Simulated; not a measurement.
## SrPbF4: complex band structure

A new crystal, SrPbF4: structure, gap and complex bands. It is built by putting Sr for part of the Pb in the PbF2 structure of space group Aea2, with the volume rescaled by atomic radii. The parent structure comes from the Materials Project.

Program: an electronic-structure code. Level of theory: LDA DFT, plane waves, PAW files, in the first sound run; inputs show where later runs differ. Results are calculated unless marked as measured.

The structure was built from a prototype and need not be the compound's stable phase.

## Step 1: The structure

Symmetry: C2, No. 5, monoclinic system. Conventional cell: a = 6.421 Å, b = 6.441 Å, c = 6.442 Å, α = 90.00°, β = 90.00°, γ = 90.00°. Nearest to Sr lie 8 F at 2.72 to 2.91 Å. Pb has 6 F at 2.72 to 2.77 Å nearest. Nearest to F lie 2 Pb at 2.72 to 2.75 Å and 2 Sr at 2.77 to 2.91 Å. F has 2 Sr at 2.72 to 2.75 Å and 1 Pb at 2.77 Å nearest. It derives from PbF2. Sr for part of the Pb in the PbF2 structure of space group Aea2. Farther neighbours and most contacts between anions are not listed.

## Step 2: Relaxing the new crystal

The substituted atoms don't fit the parent's cell, so cell and atoms relax together. A small smearing keeps the run stable in case the gap closes on the way.

input.yaml

```yaml
crystal:
  lattice:
    - [6.4421849423, 0.0, 0.0]
    - [0.0, 3.2104218995, 3.2202978996]
    - [0.0, -3.2104218995, 3.2202978996]
  atoms:
    - { symbol: Sr, position: [0.5, 0.977479, 0.977479] }
    - { symbol: Pb, position: [0.0, 0.477479, 0.477479] }
    - { symbol: F, position: [0.764773, 0.973608, 0.458666] }
    - { symbol: F, position: [0.235227, 0.458666, 0.973608] }
    - { symbol: F, position: [0.735227, 0.473608, 0.958666] }
    - { symbol: F, position: [0.264773, 0.958666, 0.473608] }
kpoints:
  mp_grid: { grid: [4, 6, 6] }
scf:
  occupations: { method: gaussian, width: 0.03 }
hamiltonian:
  xc: lda
output:
  forces: true
  stress: true
relax:
  f_tol: 0.02
  max_steps: 60
  cell: {}
```

On the command line:

```console
dft run input.yaml --threads 2 --pin off --max-ram 4096MiB --backend cpu --events-out ev --progress --plain --runs-dir out
```

Numbers of over 12 decimals in the logs are rounded to 6 here.

The program printed:

```text
Engine: dft, aarch64-unknown-linux-gnu
Pseudopotentials: kind: paw
Pseudopotential: Sr, paw, valence charge 10, recommended cutoff 420 eV (normal), Sr.paw
Pseudopotential: Pb, paw, valence charge 14, recommended cutoff 420 eV (normal), Pb.paw
Pseudopotential: F, paw, valence charge 7, recommended cutoff 420 eV (normal), F.paw
Functional definition: SPW92
  exchange = slater_x
  correlation = pw_c
Crystal: 6 atoms, lattice volume = 133.205 Å³
Basis set: ecut = 420 eV, 2589 PW (Γ)
Bands: 32, of which v1, the nominal top of the filled ones, is band 26 counted from 1 (25 counted from 0)
Symmetry: 2 space group operations
Space group: C2 (ITA 5), of the structure as read, at distance tolerance 5.1e-5 Å
k-points: 47 of 144 (time reversal used)
Non-local potential: Sr, projectors of the file, l = 0: 3, l = 1: 2, l = 2: 2
Non-local potential: Pb, projectors of the file, l = 0: 2, l = 1: 2, l = 2: 2, l = 3: 2
Non-local potential: F, projectors of the file, l = 0: 2, l = 1: 2, l = 2: 1
PAW form: soft (Blöchl's): semilocal exchange-correlation on the pseudo side does not see the compensation charge
PAW frozen core: Sr, regenerated for the run's functional, and the local potential with it (the file was generated under x = pbe(κ = 0.804, μ = 0.219515), c = pbe(β = 0.066725))
PAW frozen core: Pb, regenerated for the run's functional, and the local potential with it (the file was generated under x = pbe(κ = 0.804, μ = 0.219515), c = pbe(β = 0.066725))
PAW frozen core: F, regenerated for the run's functional, and the local potential with it (the file was generated under x = pbe(κ = 0.804, μ = 0.219515), c = pbe(β = 0.066725))
PAW one-centre angular grid: Sr, 110 points (default); XC on 64 Gauss nodes
PAW one-centre angular grid: Pb, 590 points (default); XC on 64 Gauss nodes
PAW one-centre angular grid: F, 110 points (default); XC on 64 Gauss nodes
Initial density: superposition of atomic densities (neutral atoms: chi_scale 0, normalization atom), corrected by the library's trained network
Initial wavefunctions: pseudopotential atomic-orbital guess
Functional: x = slater, c = lda
SCF iter   1: F=—  HF=-18227.460536 eV  |F-HF|=—  |Δ(HF+E_count)|=         —  Δρ=1.66e-2  dr2=2.92e-1  ethr=1.77e-3  ⟨swp⟩=8.5  Hψ=8168  notcnv=0
preconditioner: auto → Resta (q_TF=auto, 2.332 Å⁻¹)  ε∞=3.3  [insulator: Δε(μ)=3.614 eV  Ē_g=14.954 eV  σ=0.030 eV  W_gap=1.00  n_scr=28 (ndim 8)  ℏωp=22.8 eV  f_vac=0.177  D(μ)=0.00/eV (n_scr^D=0)  ε∞_Penn≈3.3]
SCF iter   2: F=—  HF=-18227.396346 eV  |F-HF|=—  |Δ(HF+E_count)|=   6.42e-2  Δρ=7.00e-3  dr2=2.68e-2  ethr=5.62e-4  ⟨swp⟩=2.0  Hψ=3252  notcnv=0  defer=68
SCF iter   3: F=—  HF=-18227.389160 eV  |F-HF|=—  |Δ(HF+E_count)|=   7.19e-3  Δρ=1.62e-3  dr2=2.44e-3  ethr=5.16e-5  ⟨swp⟩=2.1  Hψ=2810  notcnv=0  defer=68
SCF iter   4: F=—  HF=-18227.388530 eV  |F-HF|=—  |Δ(HF+E_count)|=   6.30e-4  Δρ=3.26e-4  dr2=1.28e-4  ethr=4.69e-6  ⟨swp⟩=3.0  Hψ=2292  notcnv=0  defer=68
SCF iter   5: F=—  HF=-18227.388560 eV  |F-HF|=—  |Δ(HF+E_count)|=   2.97e-5  Δρ=2.63e-4  dr2=6.77e-5  ethr=2.47e-7  ⟨swp⟩=2.0  Hψ=2611  notcnv=0  defer=68
SCF iter   6: F=—  HF=-18227.388547 eV  |F-HF|=—  |Δ(HF+E_count)|=   1.32e-5  Δρ=6.38e-5  dr2=7.15e-6  ethr=1.30e-7  ⟨swp⟩=2.0  Hψ=2059  notcnv=0  defer=68
SCF iter   7: F=—  HF=-18227.388551 eV  |F-HF|=—  |Δ(HF+E_count)|=   4.26e-6  Δρ=1.31e-5  dr2=6.30e-7  ethr=1.38e-8  ⟨swp⟩=2.0  Hψ=1993  notcnv=0  defer=68
SCF iter   8: F=-18227.388552 eV  HF=-18227.388552 eV  |F-HF|=1.88e-8  |Δ(HF+E_count)|=   5.43e-7  Δρ=3.27e-6  dr2=2.94e-8  ethr=1.92e-10  ⟨swp⟩=5.0  Hψ=5778  notcnv=0
SCF 1 converged in 8 iterations: F = -18227.388552 eV  dr2 = 2.94e-8
  greatest PAW one-centre occupation: 0.986 electrons in one spin orbital (limit 2), on the Sr atom at site 0 (counted from 0), in its partial waves of l = 0
relax step   1: F+E_penalty+E_count = -18227.38855157 eV  Δ(F+E_penalty+E_count) = +0.000e0 eV  max|allowed force component| = 1.210e-1 eV/Å  Δτ_max = 0.0000 Å  P = -13.018 GPa  Ω = 133.205 Å³  (8 SCF iters, dr2 threshold 1.00e-7 eV, accepted)
Crystal: 6 atoms, lattice volume = 114.730 Å³
Basis set: ecut = 420 eV, 2245 PW (Γ)
Initial density: handed on by an earlier stage of this run
Initial wavefunctions: those handed on with the density
iter 1 solved again at ethr=4.45e-4 eV; its pass at ethr=3.10e-3 eV (dr2=2.31e-1 eV) is discarded
SCF iter   1: F=—  HF=-18228.888733 eV  |F-HF|=—  |Δ(HF+E_count)|=         —  Δρ=1.16e-2  dr2=2.34e-1  ethr=4.45e-4  ⟨swp⟩=1.1  Hψ=8590  notcnv=0
preconditioner: auto → Resta (q_TF=auto, 2.391 Å⁻¹)  ε∞=3.4  [insulator: Δε(μ)=3.799 eV  Ē_g=15.666 eV  σ=0.030 eV  W_gap=1.00  n_scr=28 (ndim 8)  ℏωp=24.5 eV  f_vac=0.125  D(μ)=0.00/eV (n_scr^D=0)  ε∞_Penn≈3.4]
SCF iter   2: F=—  HF=-18228.823763 eV  |F-HF|=—  |Δ(HF+E_count)|=   6.50e-2  Δρ=6.92e-3  dr2=5.43e-2  ethr=4.45e-4  ⟨swp⟩=3.1  Hψ=2485  notcnv=0
SCF iter   3: F=—  HF=-18228.808059 eV  |F-HF|=—  |Δ(HF+E_count)|=   1.57e-2  Δρ=2.66e-3  dr2=1.84e-2  ethr=1.04e-4  ⟨swp⟩=3.6  Hψ=3067  notcnv=0  defer=64
SCF iter   4: F=—  HF=-18228.801200 eV  |F-HF|=—  |Δ(HF+E_count)|=   6.86e-3  Δρ=7.14e-4  dr2=6.57e-4  ethr=3.54e-5  ⟨swp⟩=2.8  Hψ=2467  notcnv=0  defer=64
SCF iter   5: F=—  HF=-18228.801419 eV  |F-HF|=—  |Δ(HF+E_count)|=   2.19e-4  Δρ=5.81e-4  dr2=2.64e-4  ethr=1.26e-6  ⟨swp⟩=2.4  Hψ=2396  notcnv=0  defer=64
SCF iter   6: F=—  HF=-18228.801397 eV  |F-HF|=—  |Δ(HF+E_count)|=   2.20e-5  Δρ=2.07e-4  dr2=3.85e-5  ethr=5.08e-7  ⟨swp⟩=2.0  Hψ=2626  notcnv=0  defer=64
SCF iter   7: F=—  HF=-18228.801405 eV  |F-HF|=—  |Δ(HF+E_count)|=   8.56e-6  Δρ=4.12e-5  dr2=2.91e-6  ethr=7.40e-8  ⟨swp⟩=2.0  Hψ=1990  notcnv=0  defer=64
SCF iter   8: F=-18228.801409 eV  HF=-18228.801409 eV  |F-HF|=1.40e-7  |Δ(HF+E_count)|=   3.65e-6  Δρ=7.64e-6  dr2=9.76e-8  ethr=1.15e-9  ⟨swp⟩=5.0  Hψ=5842  notcnv=0
SCF 2 converged in 8 iterations: F = -18228.801409 eV  dr2 = 9.76e-8
relax step   2: F+E_penalty+E_count = -18228.80140927 eV  Δ(F+E_penalty+E_count) = -1.413e0 eV  max|allowed force component| = 1.049e-1 eV/Å  Δτ_max = 0.0125 Å  P = -9.752 GPa  Ω = 114.730 Å³  energy of the carried Pulay correction = +6.496e-2 eV  (8 SCF iters, dr2 threshold 6.00e-7 eV, accepted)
Crystal: 6 atoms, lattice volume = 97.870 Å³
Basis set: ecut = 420 eV, 1915 PW (Γ)
iter 1 solved again at ethr=3.99e-4 eV; its pass at ethr=3.10e-3 eV (dr2=2.08e-1 eV) is discarded
SCF iter   1: F=—  HF=-18229.646039 eV  |F-HF|=—  |Δ(HF+E_count)|=         —  Δρ=1.16e-2  dr2=2.11e-1  ethr=3.99e-4  ⟨swp⟩=1.3  Hψ=9534  notcnv=0
preconditioner: auto → Resta (q_TF=auto, 2.455 Å⁻¹)  ε∞=3.6  [insulator: Δε(μ)=3.894 eV  Ē_g=16.468 eV  σ=0.030 eV  W_gap=1.00  n_scr=28 (ndim 8)  ℏωp=26.5 eV  f_vac=0.097  D(μ)=0.00/eV (n_scr^D=0)  ε∞_Penn≈3.6]
SCF iter   2: F=—  HF=-18229.583947 eV  |F-HF|=—  |Δ(HF+E_count)|=   6.21e-2  Δρ=6.88e-3  dr2=5.72e-2  ethr=3.99e-4  ⟨swp⟩=3.1  Hψ=2470  notcnv=0
SCF iter   3: F=—  HF=-18229.564786 eV  |F-HF|=—  |Δ(HF+E_count)|=   1.92e-2  Δρ=3.17e-3  dr2=1.63e-2  ethr=1.10e-4  ⟨swp⟩=3.4  Hψ=2976  notcnv=0  defer=58
SCF iter   4: F=—  HF=-18229.559397 eV  |F-HF|=—  |Δ(HF+E_count)|=   5.39e-3  Δρ=8.65e-4  dr2=7.24e-4  ethr=3.13e-5  ⟨swp⟩=2.7  Hψ=2478  notcnv=0  defer=58
SCF iter   5: F=—  HF=-18229.559593 eV  |F-HF|=—  |Δ(HF+E_count)|=   1.96e-4  Δρ=4.28e-4  dr2=1.25e-4  ethr=1.39e-6  ⟨swp⟩=2.2  Hψ=2263  notcnv=0  defer=58
SCF iter   6: F=—  HF=-18229.559595 eV  |F-HF|=—  |Δ(HF+E_count)|=   2.12e-6  Δρ=2.26e-4  dr2=3.48e-5  ethr=2.41e-7  ⟨swp⟩=2.0  Hψ=2629  notcnv=0  defer=58
SCF iter   7: F=—  HF=-18229.559598 eV  |F-HF|=—  |Δ(HF+E_count)|=   2.60e-6  Δρ=5.79e-5  dr2=3.40e-6  ethr=6.68e-8  ⟨swp⟩=2.1  Hψ=1926  notcnv=0  defer=58
SCF iter   8: F=-18229.559600 eV  HF=-18229.559600 eV  |F-HF|=1.01e-7  |Δ(HF+E_count)|=   2.07e-6  Δρ=1.30e-5  dr2=1.80e-7  ethr=1.15e-9  ⟨swp⟩=5.0  Hψ=5914  notcnv=0
SCF 3 converged in 8 iterations: F = -18229.559600 eV  dr2 = 1.80e-7
  greatest PAW one-centre occupation: 0.987 electrons in one spin orbital (limit 2), on the Sr atom at site 0 (counted from 0), in its partial waves of l = 0
relax step   3: F+E_penalty+E_count = -18229.55960014 eV  Δ(F+E_penalty+E_count) = -7.582e-1 eV  max|allowed force component| = 1.120e-1 eV/Å  Δτ_max = 0.0477 Å  P = -1.786 GPa  Ω = 97.870 Å³  energy of the carried Pulay correction = +1.333e-1 eV  (8 SCF iters, dr2 threshold 6.00e-7 eV, accepted)
[...]
relax step   4: F+E_penalty+E_count = -18229.60956414 eV  Δ(F+E_penalty+E_count) = -4.996e-2 eV  max|allowed force component| = 9.729e-2 eV/Å  Δτ_max = 0.0712 Å  P = +1.147 GPa  Ω = 94.083 Å³  energy of the carried Pulay correction = +1.501e-1 eV  (7 SCF iters, dr2 threshold 6.00e-7 eV, accepted)
[...]
relax step   5: F+E_penalty+E_count = -18229.61344746 eV  Δ(F+E_penalty+E_count) = -3.883e-3 eV  max|allowed force component| = 2.128e-2 eV/Å  Δτ_max = 0.0359 Å  P = -0.076 GPa  Ω = 95.343 Å³  energy of the carried Pulay correction = +1.445e-1 eV  (7 SCF iters, dr2 threshold 6.00e-7 eV, accepted)
[...]
relax step   6: F+E_penalty+E_count = -18229.61391607 eV  Δ(F+E_penalty+E_count) = -4.686e-4 eV  max|allowed force component| = 1.718e-3 eV/Å  Δτ_max = 0.0045 Å  P = -0.001 GPa  Ω = 95.268 Å³  energy of the carried Pulay correction = +1.448e-1 eV  (5 SCF iters, dr2 threshold 2.91e-8 eV, accepted)
[...]
relax step   7: F+E_penalty+E_count = -18229.58339201 eV  Δ(F+E_penalty+E_count) = +3.052e-2 eV  max|allowed force component| = 1.121e-3 eV/Å  Δτ_max = 0.0000 Å  P = -0.727 GPa  Ω = 95.268 Å³  stress off target by 7.32e-1 GPa  SCF on the basis re-selected at this cell (its energy is not comparable with the rows above)  (7 SCF iters)
[...]
relax step   8: F+E_penalty+E_count = -18229.58862962 eV  Δ(F+E_penalty+E_count) = -5.238e-3 eV  max|allowed force component| = 8.250e-4 eV/Å  Δτ_max = 0.0009 Å  P = +0.041 GPa  Ω = 94.469 Å³  energy of the carried Pulay correction = +3.512e-3 eV  (5 SCF iters, dr2 threshold 6.00e-7 eV, accepted)
iter 1 solved again at ethr=1.23e-6 eV; its pass at ethr=3.10e-3 eV (dr2=6.38e-4 eV) is discarded
SCF iter   1: F=—  HF=-18229.585134 eV  |F-HF|=—  |Δ(HF+E_count)|=         —  Δρ=1.07e-4  dr2=1.73e-6  ethr=1.23e-6  ⟨swp⟩=3.1  Hψ=12027  notcnv=0
eigensolver tolerance schedule: the retry pair's looser diagonalisation over-reported the residual by 368.44 of it (diagonalisation noise at 0.17 of the residual, at the tolerance the schedule requests for it); recorded, not acted on — ethr = c·dr2/N_el stays at c = 1.0e-1
preconditioner: auto → Resta (q_TF=auto, 2.470 Å⁻¹)  ε∞=3.6  [insulator: Δε(μ)=4.025 eV  Ē_g=16.737 eV  σ=0.030 eV  W_gap=1.00  n_scr=28 (ndim 8)  ℏωp=27.0 eV  f_vac=0.112  D(μ)=0.00/eV (n_scr^D=0)  ε∞_Penn≈3.6]
SCF iter   2: F=—  HF=-18229.585131 eV  |F-HF|=—  |Δ(HF+E_count)|=   3.17e-6  Δρ=4.44e-5  dr2=5.60e-7  ethr=3.32e-9  ⟨swp⟩=2.2  Hψ=2738  notcnv=0
SCF iter   3: F=—  HF=-18229.585131 eV  |F-HF|=—  |Δ(HF+E_count)|=   4.05e-8  Δρ=2.20e-5  dr2=8.25e-8  ethr=1.08e-9  ⟨swp⟩=2.0  Hψ=1875  notcnv=0
SCF iter   4: F=—  HF=-18229.585131 eV  |F-HF|=—  |Δ(HF+E_count)|=   1.35e-8  Δρ=1.61e-6  dr2=3.65e-9  ethr=1.59e-10  ⟨swp⟩=2.7  Hψ=2642  notcnv=0
SCF iter   5: F=—  HF=-18229.585131 eV  |F-HF|=—  |Δ(HF+E_count)|=   3.63e-9  Δρ=8.67e-7  dr2=5.08e-10  ethr=7.02e-12  ⟨swp⟩=2.1  Hψ=2203  notcnv=0
SCF iter   6: F=—  HF=-18229.585131 eV  |F-HF|=—  |Δ(HF+E_count)|=  3.27e-11  Δρ=4.40e-7  dr2=1.10e-10  ethr=1.00e-12  ⟨swp⟩=2.0  Hψ=2181  notcnv=0
SCF iter   7: F=-18229.585131 eV  HF=-18229.585131 eV  |F-HF|=7.28e-12  |Δ(HF+E_count)|=  2.91e-11  Δρ=8.03e-8  dr2=3.33e-12  ethr=1.00e-12  ⟨swp⟩=5.0  Hψ=5537  notcnv=0
SCF 9 converged in 7 iterations: F = -18229.585131 eV  dr2 = 3.33e-12
relax step   9: F+E_penalty+E_count = -18229.58513066 eV  Δ(F+E_penalty+E_count) = +3.499e-3 eV  max|allowed force component| = 8.265e-4 eV/Å  Δτ_max = 0.0000 Å  P = -0.015 GPa  Ω = 94.469 Å³  stress off target by 1.92e-2 GPa  SCF on the basis re-selected at this cell (its energy is not comparable with the rows above)  (7 SCF iters)
basis re-selected at this cell: Δ(F+E_penalty+E_count) = +3.499e-3 eV, ΔP = -0.057 GPa vs the last step (what re-selecting the basis moved, of the pressure what is left beyond the Pulay correction that the steps carried, after the strain that the cell walked since its last selection, with what the two solves' SCF thresholds leave and, on support functions, any second-order correction that the steps lacked; it is no m [...]
SCF converged after 7 iterations
Free energy (F): -18229.585131 eV
Harris-Foulkes:  -18229.585131 eV  (|F-HF|=7.28e-12)
Internal energy: -18229.585131 eV  (E = F + TS)
E sigma→0 (E₀):  -18229.585131 eV
Fermi energy:    7.354569 eV
--- Per-component energies (eV) ---
  E_band       = -248.631077
  E_kinetic    = 1356.545216
  E_local      = -3956.437867  (includes V_loc(G=0)·N_el)
  E_nonlocal   = 863.916090
  E_hartree    = 1415.582784
  E_xc         = -706.199850
  E_vxc        = -703.458032  (∫ρ·V_xc dr)
  E_paw        = -13445.193654  (= ΣΔE_a)
  E_vpaw       = -640.370195  (= ΣTr[D̂ρ^β])
  E_aug_tail   = 0.008187  (compensation charges beyond the density's cutoff)
  E_ewald      = -3758.475466
  E_core_change = 0.669429  (= ΣΔE_core)
  E_smearing   = -0.000000  (= −TS)
  E_closure    = -0.000000  (closes the sum)
  Σ components = -18229.585131   (vs F -18229.585131, Δ=0.00e0)
--- Forces (eV/Å), atoms counted from 1 ---
  atom   1  Sr     0.00000000    -0.00000000    -0.00018587
  atom   2  Pb    -0.00000000    -0.00000000    -0.00082509
  atom   3  F      0.00012734     0.00056099     0.00042459
  atom   4  F     -0.00012734    -0.00056099     0.00042459
  atom   5  F     -0.00017613    -0.00018567     0.00008516
  atom   6  F      0.00017613     0.00018567     0.00008516
  max |Σ_I F_I| component: 8.55e-6 eV/Å
--- Stress (GPa, compression-positive) ---
       -0.015114      -0.003869      -0.000000
       -0.003869      -0.015540      -0.000000
       -0.000000      -0.000000      -0.015278
  P = ⅓ Tr σ = -0.0153 GPa (-0.153 kbar)
--- Relaxed structure (7 steps of the walk, 7 accepted, 2 SCFs on fresh bases) ---
  F+E_penalty+E_count = -18229.58513066 eV   max|allowed force component| = 8.265e-4 eV/Å   (the final SCF, on the basis selected at the relaxed cell)
  cell:  # Å, volume = 94.4688 Å³
    - [5.747273, 0.000317187, 1.5566206832003696e-16]
    - [0.000158068, 2.866812, 2.866801]
    - [-0.000158068, -2.866812, 2.866801]
  atoms:
    - { symbol: Sr, position: [0.500000, 0.969930, 0.969930] }
    - { symbol: Pb, position: [5.648684595304695e-19, 0.469962, 0.469962] }
    - { symbol: F, position: [0.743273, 0.969873, 0.469947] }
    - { symbol: F, position: [0.256727, 0.469947, 0.969873] }
    - { symbol: F, position: [0.743304, 0.469907, 0.969887] }
    - { symbol: F, position: [0.256696, 0.969887, 0.469907] }
```

It took 81 s on 2 threads of Arm Neoverse V1, shared host; peak memory 0.45 GiB.

Relaxation path:

```
step  energy less that of the first step (eV)  largest force component (eV/Å)  pressure (GPa)  volume (Å³)
   1                                   0.0000                          0.1210          -13.02       133.21
   2                                  -1.4129                          0.1049           -9.75       114.73
   3                                  -2.1710                          0.1120           -1.79        97.87
   4                                  -2.2210                          0.0973            1.15        94.08
   5                                  -2.2249                          0.0213           -0.08        95.34
   6                                  -2.2254                          0.0017            0.00        95.27
  7*                                  -2.1948                          0.0011           -0.73        95.27
   8                                  -2.2001                          0.0008            0.04        94.47
  9*                                  -2.1966                          0.0008           -0.02        94.47
```

Relaxation steps marked * repeat the geometry before them on a plane-wave basis chosen anew for their cell, so energy and pressure can jump there.

The run keeps the 2 symmetry operations that it works with, so distortions that break them were not tested.

```
     cell as run  before  after   change
           a (Å)   6.442  5.747  -10.8 %
           b (Å)   4.547  4.054  -10.8 %
           c (Å)   4.547  4.054  -10.8 %
           α (°)   89.82  90.00   +0.2 %
volume (Å³/atom)   22.20  15.74  -29.1 %
```

The atoms that moved most (Å, as changes of fractional coordinates times the final cell):

```
atom      dx      dy      dz  length
  F4   0.124   0.043   0.022   0.133
  F3  -0.124  -0.043   0.022   0.133
  F5   0.046  -0.043   0.022   0.067
  F6  -0.046   0.043   0.022   0.067
 Sr1   0.000   0.000  -0.043   0.043
 Pb2   0.000   0.000  -0.043   0.043
```

Final coordinates:

```xyz
6
Lattice="5.7473 0.0003 0.0000 0.0002 2.8668 2.8668 -0.0002 -2.8668 2.8668" Properties=species:S:1:pos:R:3 pbc="T T T"
Sr    2.8736    0.0002    5.5612
Pb    0.0000    0.0000    2.6946
F     4.2719    1.4334    4.1277
F     1.4754   -1.4331    4.1277
F     4.2719   -1.4331    4.1276
F     1.4754    1.4334    4.1276
```

Numbers from this step:

```
free energy  : -18229.5851 eV
Fermi energy : 7.355 eV
pressure     : -0.01531 GPa
```

The largest force component on a free atom ends at 8.3e-4 eV/Å.

(Continued in part 2 of 3.)

[Logs are printed without paths, hosts, clocks, repeated set-up lines and the standing remarks that a program may print on its own settings, such as how far it seeks lower states.]

[Hosts, paths, dates, database ids (printed as entryN), source tags and the programs' standing remarks are cut or masked in the printed files.]

[New means built here by substitution; the compound itself may be known and measured.]
